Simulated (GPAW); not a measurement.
# The basis that the transmission of a Si chain with an Au atom bridging one bond needs, part 2 of 2

Wanted: the zero-bias transmission of a Si chain with an Au atom bridging one bond on a ladder of levels, with run times.

GPAW 26.7.0; GPAW LCAO, PAW setups; Landauer transmission from Green's functions with principal layers (ASE), zero bias.

So far, transmission at the Fermi level (one spin): step 2 (double-zeta polarised basis, PBE, GPAW) 2.59; step 3 (basis szp(dzp), PBE, GPAW) 2.62; step 4 (basis sz(dzp), PBE, GPAW) 2.60; step 5 (LDA) 2.61.

## 8. Smearing 0.05, potential alignment off, SCF mesh 1×1×6: width = 0.05, align = false and scf_mesh = [1, 1, 6]

Smearing helps the SCF of a metal converge, but it blurs occupations at band edges near the Fermi level. Without the shift, lead and junction are matched by their Fermi levels alone. The SCF mesh sets the Fermi level of the repeated cell.

This step: GPAW LCAO, PAW setups; Landauer transmission from Green's functions with principal layers (ASE), zero bias (GPAW 26.7.0).

Input file run.py:

```python
import json
import numpy as np
from ase import Atoms
from ase.transport.calculators import TransportCalculator
from gpaw import GPAW, FermiDirac
from gpaw.lcao.tools import get_lcao_hamiltonian
from scipy.linalg import eigh

# The junction with lead layers at both ends, along the third cell vector
device = Atoms(
    ['Si', 'Si', 'Si', 'Si', 'Si', 'Au', 'Si', 'Si', 'Si', 'Si', 'Si'],
    positions=[
        [4.50000, 4.50000, 1.10000],
        [4.50000, 4.50000, 3.30000],
        [4.50000, 4.50000, 5.50000],
        [4.50000, 4.50000, 7.70000],
        [4.50000, 4.50000, 9.90000],
        [6.51168, 4.50000, 11.10000],
        [4.50000, 4.50000, 12.30000],
        [4.50000, 4.50000, 14.50000],
        [4.50000, 4.50000, 16.70000],
        [4.50000, 4.50000, 18.90000],
        [4.50000, 4.50000, 21.10000]],
    cell=[[9.0, 0.0, 0.0], [0.0, 9.0, 0.0], [0.0, 0.0, 22.2]],
    pbc=True)

# One principal layer of the lead: the first 3 atoms of the device
lead = Atoms(
    ['Si', 'Si', 'Si'],
    positions=[
        [4.50000, 4.50000, 1.10000],
        [4.50000, 4.50000, 3.30000],
        [4.50000, 4.50000, 5.50000]],
    cell=[[9.0, 0.0, 0.0], [0.0, 9.0, 0.0], [0.0, 0.0, 6.6]],
    pbc=True)

settings = dict(mode='lcao', basis='dzp', xc='PBE', h=0.2,
                occupations=FermiDirac(0.05), maxiter=250,
                mixer=dict(beta=0.1, nmaxold=8, weight=100.0),
                convergence=dict(density=0.0001))
energies = np.arange(-2, 2 + 1e-9, 0.05)
eta = 0.0001
n1, n2 = 1, 1
# k and -k transmit alike, so half of the mesh across the current serves
mesh = [(i, j) for i in range(n1) for j in range(n2) if (i, j) <= (-i % n1, -j % n2)]
weights = np.array([1 if (i, j) == (-i % n1, -j % n2) else 2 for i, j in mesh]) / (n1 * n2)

# [... helper functions left out ...]
fermi_lead = ground_state(lead, (1, 1, 17), 'lead.txt')
fermi_device = ground_state(device, (1, 1, 6), 'device.txt')
# [... loop over the mesh left out, but for ...]
        # Lead and device are aligned by their Fermi levels alone
        shift = 0.0
# [...]
kT = 8.617333e-5 * 200
bias = [0.1, 0.2, 0.5, 1.0, 1.5, 2.0]
# [... integrals and printing left out ...]
```

Run with:

```sh
OMP_NUM_THREADS=1 OPENBLAS_NUM_THREADS=1 python run.py
```

What it wrote:

```text
basis functions: device 145, principal layer 39
Fermi level: lead -3.9316 eV, device -3.6160 eV; lead shifted by 0.0000 eV
largest coupling past the next layer 5.06e-05 eV, largest misfit of the first layer 0.029 eV
  E-E_F (eV)   T (one spin)  [channel counts left out]
    -2.000    4.1034e-11
    -1.950    4.2746e-11
    -1.900    4.5353e-11
    -1.850    4.9030e-11
    -1.800    5.4062e-11
    -1.750    6.0888e-11
    -1.700    7.0188e-11
    -1.650    8.3043e-11
    -1.600    1.0128e-10
    -1.550    1.2845e-10
    -1.500    1.7407e-10
    -1.450    2.9047e-10
    -1.400    1.4107e-09
    -1.350    8.7732e-07
    -1.300    4.3244e-01
    -1.250    6.9512e-01
[...]
1.650    1.9261e+00
     1.700    1.9698e+00
     1.750    2.0326e+00
     1.800    2.1076e+00
     1.850    2.1854e+00
     1.900    2.2618e+00
     1.950    2.3327e+00
     2.000    2.3961e+00
conductance at 200 K: 2.5945 G0 a cell; thermopower -0.2147 uV/K
current from the zero-bias T(E) at 0.1 V: 20.099 uA
current from the zero-bias T(E) at 0.2 V: 40.184 uA
current from the zero-bias T(E) at 0.5 V: 100.2 uA
current from the zero-bias T(E) at 1.0 V: 198.56 uA
current from the zero-bias T(E) at 1.5 V: 293.32 uA
current from the zero-bias T(E) at 2.0 V: 379.64 uA
```

The job ended after 38 s (1 thread of Arm Neoverse V1, shared host; peak memory 0.77 GiB).

This step gave:

- conductance: 2.594 G₀
- largest coupling past the next principal layer: 5.06e-5 eV
- largest misfit of the first principal layer: 0.02922 eV
- shift that aligns the lead: 0 eV
- transmission at the Fermi level (one spin): 2.595

One spin. The transmission, zone mean by energy, zero at the Fermi level:

| energy (eV) | transmission, zone mean |
| --- | --- |
| -2.00 | 4.1e-11 |
| -1.90 | 4.5e-11 |
| -1.80 | 5.4e-11 |
| -1.70 | 7.0e-11 |
| -1.55 | 1.3e-10 |
| -1.45 | 2.9e-10 |
| -1.35 | 8.8e-7 |
| -1.25 | 0.695 |
| -1.15 | 0.987 |
| -1.05 | 1.18 |
| -0.90 | 2.04 |
| -0.80 | 2.19 |
| -0.70 | 2.29 |
| -0.60 | 2.36 |
| -0.50 | 2.42 |
| -0.40 | 2.48 |
| -0.25 | 2.54 |
| -0.15 | 2.57 |
| -0.05 | 2.59 |
| 0.00 | 2.60 |
| 0.05 | 2.60 |
| 0.15 | 2.60 |
| 0.25 | 2.60 |
| 0.40 | 2.59 |
| 0.50 | 2.58 |
| 0.60 | 2.56 |
| 0.70 | 2.54 |
| 0.80 | 2.51 |
| 0.90 | 2.47 |
| 1.05 | 2.39 |
| 1.15 | 2.32 |
| 1.25 | 2.22 |
| 1.35 | 2.11 |
| 1.45 | 1.99 |
| 1.55 | 1.91 |
| 1.70 | 1.97 |
| 1.80 | 2.11 |
| 1.90 | 2.26 |
| 2.00 | 2.40 |

Not self-consistent under bias; the bias window is split evenly. Current through one cell, from the zero-bias transmission against bias:

| bias (V) | current through one cell, from the zero-bias transmission (μA) |
| --- | --- |
| 0.100 | 20.1 |
| 0.200 | 40.2 |
| 0.500 | 100 |
| 1.000 | 199 |
| 1.500 | 293 |
| 2.000 | 380 |

The transmission of the three most open eigenchannels by energy, zero at the Fermi level:

| energy (eV) | channel 1 | channel 2 | channel 3 |
| --- | --- | --- | --- |
| -2.00 | 3.4e-11 | 7.4e-12 | 0 |
| -1.90 | 3.8e-11 | 7.5e-12 | 0 |
| -1.80 | 4.7e-11 | 7.5e-12 | 0 |
| -1.70 | 6.3e-11 | 7.6e-12 | 0 |
| -1.55 | 1.2e-10 | 7.7e-12 | 0 |
| -1.45 | 2.3e-10 | 3.0e-11 | 2.5e-11 |
| -1.35 | 7.4e-7 | 1.4e-7 | 4.0e-10 |
| -1.25 | 0.560 | 0.135 | 1.1e-9 |
| -1.15 | 0.714 | 0.273 | 5.1e-9 |
| -1.05 | 0.781 | 0.399 | 7.3e-8 |
| -0.90 | 0.845 | 0.845 | 0.355 |
| -0.80 | 0.907 | 0.877 | 0.411 |
| -0.70 | 0.925 | 0.902 | 0.460 |
| -0.60 | 0.933 | 0.921 | 0.508 |
| -0.50 | 0.937 | 0.932 | 0.555 |
| -0.40 | 0.940 | 0.939 | 0.599 |
| -0.25 | 0.943 | 0.941 | 0.656 |
| -0.15 | 0.943 | 0.939 | 0.686 |
| -0.05 | 0.944 | 0.936 | 0.708 |
| 0.00 | 0.944 | 0.934 | 0.717 |
| 0.05 | 0.945 | 0.931 | 0.724 |
| 0.15 | 0.945 | 0.927 | 0.732 |
| 0.25 | 0.946 | 0.923 | 0.733 |
| 0.40 | 0.947 | 0.920 | 0.724 |
| 0.50 | 0.947 | 0.919 | 0.710 |
| 0.60 | 0.948 | 0.920 | 0.691 |
| 0.70 | 0.949 | 0.922 | 0.666 |
| 0.80 | 0.950 | 0.926 | 0.633 |
| 0.90 | 0.950 | 0.929 | 0.590 |
| 1.05 | 0.951 | 0.935 | 0.503 |
| 1.15 | 0.952 | 0.939 | 0.424 |
| 1.25 | 0.953 | 0.943 | 0.324 |
| 1.35 | 0.953 | 0.946 | 0.205 |
| 1.45 | 0.954 | 0.949 | 0.0864 |
| 1.55 | 0.954 | 0.951 | 0.00817 |
| 1.70 | 0.955 | 0.953 | 0.0619 |
| 1.80 | 0.955 | 0.954 | 0.198 |
| 1.90 | 0.955 | 0.955 | 0.353 |
| 2.00 | 0.955 | 0.955 | 0.487 |

The conductance equals that of the dzp run to 0.2 %.

## 9. Basis szp(dzp), functional PBEsol, broadening 1e-06

A smaller basis is cheaper in every inversion. The functional moves levels against the Fermi level. The broadening keeps the Green's functions finite; too large a value absorbs electrons where channels are open and leaks them where none are.

run.py, as its differences from that of step 8:

```diff
@@ -36,4 +36,4 @@
 
-settings = dict(mode='lcao', basis='dzp', xc='PBE', h=0.2,
-                occupations=FermiDirac(0.05), maxiter=250,
+settings = dict(mode='lcao', basis='szp(dzp)', xc='PBEsol', h=0.2,
+                occupations=FermiDirac(0.1), maxiter=250,
                 mixer=dict(beta=0.1, nmaxold=8, weight=100.0),
@@ -41,3 +41,3 @@
 energies = np.arange(-2, 2 + 1e-9, 0.05)
-eta = 0.0001
+eta = 1e-06
 n1, n2 = 1, 1
@@ -49,6 +49,6 @@
 fermi_lead = ground_state(lead, (1, 1, 17), 'lead.txt')
-fermi_device = ground_state(device, (1, 1, 6), 'device.txt')
+fermi_device = ground_state(device, (1, 1, 4), 'device.txt')
 # [... loop over the mesh left out, but for ...]
-        # Lead and device are aligned by their Fermi levels alone
-        shift = 0.0
+        # Shift the lead onto the potential of the device's first layer
+        shift = ((H[:, 0, 0] - H0[:, 0, 0]) / S0[0, 0]).real.mean()
 # [...]
```

What it wrote:

```text
FileNotFoundError: Could not find required PAW dataset file "Si.PBEsol".
```

Elapsed: 0.75 s, on 1 thread; peak memory 0.09 GiB.

The program refused the input before any cycle.

The program's message: “FileNotFoundError: Could not find required PAW dataset file "Si.PBEsol".”

## 10. Results

| Item | Value |
| --- | --- |
| conductance | 2.59 G₀ |
| transmission at the Fermi level, mean of the spins | 2.59 |
| thermopower | about 0 (under 1.5 μV/K) |

What this shows: In the dzp basis the junction conducts 2.59 G₀ at 200 K, with T = 2.59 a spin at the Fermi level; the sz basis reaches that conductance within 10 %. At the Fermi level the three most open eigenchannels pass 0.95, 0.93 and 0.72. Measured against the first run (dzp), the nearest curve is that of dzp-LDA (r.m.s. 0.046) and the farthest that of sz (0.36). Over the compared runs wall time goes from 22 s (sz) to 42 s (dzp), on a shared host. The geometry was built from estimated bond lengths and not relaxed, so the numbers describe this model structure. The run had no spin polarisation, so a magnetic state, which chains and small molecules with open shells often have, wasn't tested. Spin-orbit coupling is left out, which matters for the heavy atoms here. An evenly spaced straight chain is an idealisation: free chains tend to dimerise, zigzag or, where a band edge lies near the Fermi level, turn magnetic. The currents use the zero-bias T(E) throughout, which holds only while the bias is small against the distance to the nearest feature. The energy step is wider than the thermal energy, so the conductance and thermopower rest on interpolation of T(E).

[Logs are printed without paths, hosts, clocks, repeated set-up lines and the standing remarks that a program may print on its own settings, such as how far it seeks lower states.]

[Hosts, paths, dates, database ids (printed as entryN), source tags and the programs' standing remarks are cut or masked in the printed files.]
